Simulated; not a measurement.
```json
{"subject": "Be2BiSb2: relaxing a made-up structure", "lattice_ang": [[-2.3502, 2.3502, 4.9908], [2.3502, -2.3502, 4.9908], [2.3502, 2.3502, -4.9908]], "atoms": [["Bi", 1.0, 1.0, 0.0], ["Sb", 0.6441, 0.6441, 0.0], ["Sb", 0.3559, 0.3559, 0.0], ["Be", 0.75, 0.25, 0.5], ["Be", 0.25, 0.75, 0.5]], "method": "DFT, PBE, plane-wave PAW, files of the set soft_1, scalar-relativistic, no spin, cell and ions relaxed at zero pressure; PAW set soft_1", "program": "unnamed code", "settings": "cutoff 420 eV, 9×9×9 k-mesh, Fermi-Dirac occupations, smearing width 0.05 eV, PAW set soft 1", "cost": "1 run, 86 s in all on 4 threads of Arm Neoverse N1, shared host (the runs of this entry)", "notes": "Spin-orbit coupling is left out, which can matter for elements this heavy.", "results": {"space_group_relaxed": "I4/mmm", "conventional_cell": "a = 4.700, b = 4.700, c = 9.982 Å; α = 90.0°, β = 90.0°, γ = 90.0°", "volume_per_atom": "22.05 Å³ (guess 19.55)"}}
```

[Logs are printed without paths, hosts, clocks, repeated set-up lines and the standing remarks that a program may print on its own settings, such as how far it seeks lower states.]

[Hosts, paths, dates, database ids (printed as entryN), source tags and the programs' standing remarks are cut or masked in the printed files.]
